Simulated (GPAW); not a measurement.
# Work function of RhCl3 monolayer at several levels, part 2 of 2

Aim: the work function of both faces of RhCl3 monolayer, and its spread over functionals and bases. Where a layer proves gapped, the work function hangs on where the smearing puts the Fermi level, and the band edges take its place.

GPAW 26.7.0; GPAW, PAW setups; layer in a repeated cell with vacuum, relaxation of atoms and in-plane cell (the session's first sound run).

So far, upper work function (eV): step 3 (the slab's potential, PBE, GPAW) 5.80; step 5 (self-consistent run: xc = "revPBE") 5.71; step 6 (OptPBE vdW: xc = "optPBE-vdW", GPAW, PAW setups, GPAW) 6.05; step 7 (self-consistent run: xc = "vdW-DF2", GPAW, PAW setups, GPAW) 6.25; step 8 (self-consistent run: xc = "RPBE") 5.72.

## Step 9: Real-space grid: mode = "fd"

A real-space grid is a second complete basis, so it checks the plane-wave result.

The input, run.py:

```python
import json
import numpy as np
from ase import Atoms
from gpaw import GPAW

slab = Atoms(
    ['Cl', 'Cl', 'Cl', 'Rh', 'Rh', 'Cl', 'Cl', 'Cl'],
    positions=[
        [3.93010, 0.00000, 8.00000],
        [-1.96505, 3.40356, 8.00000],
        [1.07619, 1.86401, 8.00000],
        [0.00000, 3.51172, 9.31714],
        [3.04124, 1.75586, 9.31714],
        [2.15238, 0.00000, 10.63428],
        [-1.07619, 1.86401, 10.63428],
        [1.96505, 3.40356, 10.63428]],
    cell=[[6.08247, 0.0, 0.0], [-3.04124, 5.26757, 0.0], [0.0, 0.0, 18.6343]],
    pbc=[True, True, False])

slab.calc = GPAW(mode='fd', h=0.18, xc='PBE', kpts={'size': (6, 6, 1), 'gamma': True},
                 occupations={'name': 'fermi-dirac', 'width': 0.05}, nbands='160%',
                 convergence={'density': 1e-05}, maxiter=200,
                 poissonsolver={'dipolelayer': 'xy'},
                 symmetry={'tolerance': 1e-3}, txt='slab.txt')
result = {}
energy = slab.get_potential_energy()
fermi = slab.calc.get_fermi_level()
v = slab.calc.get_electrostatic_potential().mean((0, 1)) - fermi
n = slab.calc.get_pseudo_density().mean((0, 1))
L = slab.cell[2, 2]
z = np.arange(len(v)) * L / len(v)
low, high = slab.positions[:, 2].min(), slab.positions[:, 2].max()
below, above = np.interp([low - 5.8, high + 5.8], z, v)
slopes = [np.interp(x, z, np.gradient(v, z)) for x in (low - 5.8, high + 5.8)]
eps = np.array([[slab.calc.get_eigenvalues(k, s) for k in range(len(slab.calc.get_ibz_k_points()))]
                for s in range(slab.calc.get_number_of_spins())]) - fermi
top, bottom = eps[eps < 0].max(), eps[eps > 0].min()
dipole = slab.get_dipole_moment()[2]
print(f'energy {energy:.4f} eV, Fermi level {fermi:.4f} eV, dipole {dipole:.5f} e A')
print(f'potential 5.8 A off the faces, from the Fermi level: lower {below:.4f} eV, upper {above:.4f} eV')
print(f'slope of the potential there: lower {slopes[0]:.5f}, upper {slopes[1]:.5f} eV/A')
print(f'nearest levels on the mesh: {top:.4f} and {bottom:.4f} eV')
print('magnetic moment', round(slab.get_magnetic_moment(), 3))
result.update(energy=energy, fermi=fermi, dipole=dipole, below=below, above=above, slopes=slopes, edges=[top, bottom],
              z=z.tolist(), v=v.tolist(), n=n.tolist(), positions=slab.positions.tolist(),
              forces=slab.get_forces(apply_constraint=False).tolist(), moments=slab.get_magnetic_moments().tolist())
json.dump(result, open('result.json', 'w'))
```

Command:

```
> OMP_NUM_THREADS=1 OPENBLAS_NUM_THREADS=1 python run.py
```

Wall time 10 min (1 thread of Intel Xeon Platinum 8259CL at 2.50GHz (Skylake/Cascade Lake), shared host); peak memory 1.2 GiB.

This step gave:

* dipole along the normal: -5.88e-4 e·Å
* levels nearest the Fermi level on the mesh: -0.7843, 0.8377 eV from the Fermi level
* upper work function: 5.799 eV
* lower work function: 5.796 eV
* upper ionisation energy: 6.584 eV

The highest filled level lies 0.784 eV under the Fermi level, so the ionisation energy from the upper face is 5.799 + 0.784 = 6.584 eV, against 6.583 eV in the base run.

## Step 10: Atomic orbitals: mode = "lcao"

Atom-centred orbitals end a few angstrom from the surface, which tests how much the density's tail matters.

Changes to run.py since step 9:

```diff
@@ -19,4 +19,4 @@
 
-slab.calc = GPAW(mode='fd', h=0.18, xc='PBE', kpts={'size': (6, 6, 1), 'gamma': True},
-                 occupations={'name': 'fermi-dirac', 'width': 0.05}, nbands='160%',
+slab.calc = GPAW(mode='lcao', basis='dzp', h=0.18, xc='PBE', kpts={'size': (6, 6, 1), 'gamma': True},
+                 occupations={'name': 'fermi-dirac', 'width': 0.05}, nbands='120%',
                  convergence={'density': 1e-05}, maxiter=200,
```

Run time: 86 s. Hardware: 1 thread; peak memory 0.43 GiB.

Numbers from this step:

- levels nearest the Fermi level on the mesh: -0.7830, 0.8291 eV from the Fermi level
- upper work function: 5.672 eV
- lower work function: 5.668 eV
- upper ionisation energy: 6.455 eV

The highest filled level lies 0.783 eV under the Fermi level, so the ionisation energy from the upper face is 5.672 + 0.783 = 6.455 eV, against 6.583 eV in the base run.

## Step 11: Cost and result by level

Times are for 1 thread of Intel Xeon Platinum 8259CL at 2.50GHz (Skylake/Cascade Lake), shared host. Results by setting:

```csv
no.,run,upper ionisation energy (eV),time,memory (GiB)
1,pw,6.583,2.4 min,0.37
2,LDA,6.745,2.7 min,0.36
3,revPBE,6.504,2.8 min,0.37
4,optPBE vdW,6.848,3.7 min,0.76
5,vdW DF2,7.081,3.1 min,0.77
6,RPBE,6.518,2.4 min,0.37
7,fd,6.584,10 min,1.2
8,lcao,6.455,86 s,0.43
```

## Step 12: Side by side

Results and costs are gathered.

This step: comparison of work functions, dipole and cost (GPAW 26.7.0).

Ladder, by row:

```csv
step,code,"work function, upper (eV)","work function, lower (eV)",dipole (e Å),wall time (s),peak memory (GiB),threads
pw,GPAW,5.799,5.795,-5.19e-4,144.2,0.37,1
LDA,GPAW,6.011,6.007,-5.17e-4,159.6,0.36,1
revPBE,GPAW,5.708,5.705,-5.19e-4,168.5,0.37,1
optPBE-vdW,GPAW,6.052,6.048,-5.19e-4,223.1,0.76,1
vdW-DF2,GPAW,6.253,6.25,-5.19e-4,185.4,0.77,1
RPBE,GPAW,5.719,5.716,-5.19e-4,145.5,0.37,1
fd,GPAW,5.799,5.796,-5.88e-4,612,1.21,1
lcao,GPAW,5.672,5.668,-5.88e-4,86.32,0.43,1
```

## Step 13: Summary of results

```yaml
work_function_both_faces_fermi_level_placed_in_the_gap_by_the_smearing: 5.80 eV
ionisation_energy_from_the_upper_face_highest_filled_level_on_the_mesh: 6.58 eV
electron_affinity_from_the_upper_face_lowest_empty_kohn_sham_level_on_the_mesh: 4.96 eV
dipole_along_the_normal: -5.2e-4 e Å
```

**Reading.** With plane waves and PBE the ionisation energy from the upper face is 6.58 eV and the Kohn-Sham electron affinity 4.96 eV. The levels nearest the Fermi level on the mesh lie 1.62 eV apart, so the slab is gapped there: the smearing puts the Fermi level inside the gap, and from either face the ionisation energy is the work function plus 0.78 eV. Both are Kohn-Sham levels on the mesh, and semilocal gaps are too small, so the affinity tends to come out too large and the ionisation energy too small. Work functions of a gapped slab move with the place of the Fermi level in the gap; over the runs without a planted fault the highest filled level on the mesh lies 6.45 (lcao) to 7.08 eV (vdW-DF2) under the upper vacuum level. The small printed dipole stands for a step of 2.9 meV from the lower to the upper face, and the probes find 3.2 meV; values this small are near the numerical noise of both. The layer's cell and atoms come from the relaxation; spin-orbit coupling and temperature are left out.

[Logs are printed without paths, hosts, clocks, repeated set-up lines and the standing remarks that a program may print on its own settings, such as how far it seeks lower states.]

[Hosts, paths, dates, database ids (printed as entryN), source tags and the programs' standing remarks are cut or masked in the printed files.]
